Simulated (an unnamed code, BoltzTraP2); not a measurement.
# Band extrema and thermoelectric coefficients of NaCuCl2 (invented, alpha-NaFeO2 type), part 3 of 3

Wanted: the gap, valleys, effective masses and constant-relaxation-time transport of NaCuCl2 (invented, alpha-NaFeO2 type).

unnamed code; DFT PBEsol, scalar-relativistic, plane waves, PAW.

So far, gap on the ground-state mesh (eV): step 2 (a first look on a coarse mesh) 1.18; step 3 (rough relaxation) 1.49; step 4 (relaxation) 1.49; step 5 (tight relaxation) 1.49; step 7 (curvature at the band edges) 1.49. Also hole density-of-states mass at 300 K (m_e): step 8 (transport from the interpolated bands) 12.9.

### Step 9. BoltzTraP2

BoltzTraP2 reads the same dense bands, as an independent check.

This step: DFT PBEsol, scalar-relativistic, plane waves, PAW; rigid bands, constant relaxation time (BoltzTraP2 26.3.1).

The run is started by

```sh
btp2 -vv -n 2 interpolate -m 5 -e -0.1 -E 0.1 boltztrap.boltztrap
btp2 -vv -n 2 integrate interpolation.bt2 300:1000:300
```

Numbers of over 12 decimals in the logs are rounded to 6 here.

The log of the run:

```text
[... loader messages cut ...]
INFO    │ successfully loaded a VASP calculation
INFO    │ Fermi energy: 0.279088
INFO    │ Number of independent second-order linear response tensors: 2
INFO    │ Nvalence (before BANDANA) = 42.0
INFO    │ BANDANA output
INFO    │ 16 0.211296 0.219421 True
INFO    │ 17 0.215445 0.224701 True
INFO    │ 18 0.220573 0.226049 True
INFO    │ 19 0.237908 0.251736 True
INFO    │ 20 0.244861 0.251736 True
INFO    │ 21 0.306438 0.400765 True
INFO    │ Nvalence (after BANDANA chops off low and high lying bands) = 10.0
INFO    │ there are 580 irreducible k points in the input
INFO    │ 2900 irreducible k points have been requested
INFO    │ 12 unique rotations
INFO    │ 34800 total k points in the sphere
INFO    │ 3058 irreducible k points have been generated
INFO    │ the interpolation took 0.614 s
INFO    │ about to save the results to <dir>
INFO    │ saving the results took 0.0796 s
INFO    │ successfully loaded a BT2 calculation
INFO    │ Fermi energy: 0.279088
INFO    │ sucessfully loaded interpolation.bt2
INFO    │ rebuilding the bands took 0.581 s
INFO    │ computing the DOS took 0.219 s
INFO    │ smoothing the DOS took 0.000371 s
INFO    │ Temperatures: [300. 600. 900.]
INFO    │ Fermi level from DFT: 0.279088
INFO    │ Refined Fermi level: 0.279112
INFO    │ Intrinsic chemical potential for each T: [0.27911239 0.27911239 0.27911239]
INFO    │ Chemical potentials: [0.23762009 0.23809429 0.23856849 0.23904268 0.23951688 0.23999108
INFO    │  ...
INFO    │ computing the FD moments took 0.0374 s
INFO    │ trace output file: interpolation.trace
INFO    │ conductivity/seebeck output file: interpolation.condtens
INFO    │ Hall coefficient output file: interpolation.halltens
INFO    │ JSON output file: interpolation.btj
```

Elapsed: 3.3 s, on 2 threads of AMD EPYC 9R45, shared host; peak memory 0.85 GiB; 4 s of CPU time.

Resolved: 1.6 or more steps of the interpolation mesh to the thermal or Fermi wavevector, and some 400 points in the thermal shell; interpolated between the rows of .condtens and .halltens to the stated doping; y agrees with x. Transport, by row:

```csv
T (K),"doping (cm^-3, + holes)",mu - E_VBM (eV),S x (uV/K),S z (uV/K),sigma/tau x (1/(Ω m s)),sigma/tau z (1/(Ω m s)),kappa_e/tau x (W/(m K s)),kappa_e/tau z (W/(m K s)),"R_H xyz, B along z (cm³/C)",resolved by the mesh
300,-1.00e21,2.394,-8.9,-9.7,5.76e19,5.37e19,4.49e14,3.88e14,-0.0064,yes
300,-3.00e20,1.939,-17.7,-21.1,2.16e19,2.03e19,1.59e14,1.47e14,-0.0209,yes
300,-1.00e20,1.714,-45.5,-47.6,7.82e18,7.52e18,5.73e13,5.28e13,-0.0632,no
300,-3.00e19,1.588,-95.7,-96.7,2.51e18,2.35e18,1.59e13,1.53e13,-0.206,no
300,-1.00e19,1.525,-168.8,-167.6,8.30e17,7.87e17,4.96e12,4.77e12,-0.633,no
300,-1.00e18,1.448,-351.5,-350,8.04e16,7.70e16,4.83e11,4.58e11,-6.59,no
300,1.00e18,0.1826,853.8,880.6,6.64e15,2.27e15,3.05e10,1.05e10,9.39,yes
300,1.00e19,0.123,655.5,682.4,6.64e16,2.27e16,3.05e11,1.05e11,0.938,yes
300,3.00e19,0.0945,561,587.9,1.99e17,6.81e16,9.14e11,3.16e11,0.312,yes
300,1.00e20,0.0631,458.1,484.7,6.60e17,2.27e17,3.02e12,1.04e12,0.0932,yes
300,3.00e20,0.0339,365.5,391.5,1.96e18,6.81e17,8.85e12,3.06e12,0.0307,yes
300,1.00e21,1.00e-4,267.7,291.3,6.33e18,2.26e18,2.75e13,9.64e12,0.0088,yes
600,-1.00e21,2.391,-22.6,-21.3,5.89e19,5.32e19,8.54e14,7.65e14,-0.00623,yes
600,-3.00e20,1.934,-47.1,-45.6,2.16e19,2.02e19,3.02e14,2.82e14,-0.0208,yes
600,-1.00e20,1.705,-90,-89.5,7.82e18,7.42e18,1.02e14,9.61e13,-0.0624,yes
600,-3.00e19,1.566,-164.1,-164.3,2.44e18,2.31e18,2.91e13,2.75e13,-0.208,yes
600,-1.00e19,1.484,-248.7,-248.6,8.17e17,7.75e17,9.31e12,8.85e12,-0.628,yes
600,-1.00e18,1.353,-442.2,-441.8,8.16e16,7.75e16,9.11e11,8.68e11,-6.33,yes
600,1.00e18,0.4406,916.5,932.1,4.37e15,1.76e15,1.85e10,8.12e9,8.78,yes
600,1.00e19,0.3215,718,733.6,4.37e16,1.76e16,1.84e11,8.12e10,0.878,yes
600,3.00e19,0.2646,623.4,639,1.31e17,5.27e16,5.53e11,2.44e11,0.293,yes
600,1.00e20,0.2022,519.6,535.2,4.36e17,1.76e17,1.84e12,8.11e11,0.0876,yes
600,3.00e20,0.1449,425,440.4,1.30e18,5.25e17,5.49e12,2.43e12,0.0291,yes
600,1.00e21,0.081,321.3,336.4,4.27e18,1.74e18,1.80e13,8.02e12,0.00862,yes
900,-1.00e21,2.384,-34.5,-32.3,5.85e19,5.26e19,1.26e15,1.12e15,-0.00624,yes
900,-3.00e20,1.924,-69.5,-67.6,2.13e19,1.99e19,4.29e14,3.98e14,-0.0208,yes
900,-1.00e20,1.687,-126,-125,7.68e18,7.26e18,1.42e14,1.33e14,-0.0625,yes
900,-3.00e19,1.53,-211.1,-210.6,2.38e18,2.25e18,4.11e13,3.85e13,-0.209,yes
900,-1.00e19,1.424,-299.8,-299.4,7.99e17,7.57e17,1.34e13,1.26e13,-0.627,yes
900,-1.00e18,1.237,-495.2,-494.8,8.02e16,7.60e16,1.34e12,1.25e12,-6.28,yes
900,1.00e18,0.7112,876.9,826.1,3.36e15,1.49e15,3.39e11,3.10e11,4.56,yes
900,1.00e19,0.5327,733.6,745.8,3.26e16,1.40e16,1.54e11,9.01e10,0.92,yes
900,3.00e19,0.4474,639.5,652.2,9.78e16,4.20e16,3.75e11,1.87e11,0.308,yes
900,1.00e20,0.3539,535.7,548.5,3.26e17,1.40e17,1.22e12,5.91e11,0.0925,yes
900,3.00e20,0.2682,440.9,453.7,9.73e17,4.19e17,3.64e12,1.76e12,0.0308,yes
900,1.00e21,0.1731,336.5,349.3,3.20e18,1.38e18,1.20e13,5.84e12,0.00918,yes
```

Where its mesh resolves the carriers it lies within 5 µV/K of the own sums, in the mean over directions.

### Step 10. Outcome

```yaml
gap: 1.488 eV, indirect
valence_band_maximum: T
conduction_band_minimum: Γ
electron_masses_m: 0.324, 0.324, 0.336
hole_masses_along_100_from_the_top_branch_down_m: 4.6, 0.838
hole_masses_along_001_from_the_top_branch_down_m: 9.71, 9.71
seebeck_coefficient_at_300_k_n_type_1e19_cm_minus3_x_y_z: -167, -167, -166 µV/K
seebeck_coefficient_at_300_k_p_type_1e19_cm_minus3_x_y_z: 657, 657, 683 µV/K
```

NaCuCl2 (invented, alpha-NaFeO2 type) has an indirect gap of 1.49 eV at this level, from T to Γ, with conductivity masses of 0.33 mₑ (from the curvature) for electrons and 5.5 mₑ (thermal average) for holes. The conduction valley is nearly isotropic. The valence top is 2-fold degenerate, so holes have several branches whose masses depend on direction. At 1e20 cm⁻³ and 300 K the power factor over τ is larger for holes, by a factor of 6.5; equal relaxation times are assumed, which favours heavy bands. BoltzTraP2 and the finer own interpolation differ by 0 µV/K in the median over 31 shared points, 5 at most. Between 1e17 and 1e18 cm⁻³ the Seebeck coefficient of holes falls by 198 µV/K, the (k/e) ln 10 = 198 µV/K a decade of a non-degenerate gas. At 300 K and 1e18 cm⁻³ the holes give a Lorenz number of 1.53e-8 V²/K², against 1.86e-8 for one parabolic band: bands that are flat along one direction or narrow against kT pull it down (1.49e-8 in two dimensions). Holes this heavy tend to trap themselves as small polarons, for which band transport fails. Semilocal functionals usually give gaps that are too small, and light masses that are too light along with them. The structure was built on a prototype and is not known to exist; its stability against other structures was not tested. An elastic constant combination is negative: this structure is mechanically unstable.

[Launcher and loader lines and one remark on files are left out of these logs.]

[Logs are printed without paths, hosts, clocks, repeated set-up lines and the standing remarks that a program may print on its own settings, such as how far it seeks lower states.]

[Hosts, paths, dates, database ids (printed as entryN), source tags and the programs' standing remarks are cut or masked in the printed files.]
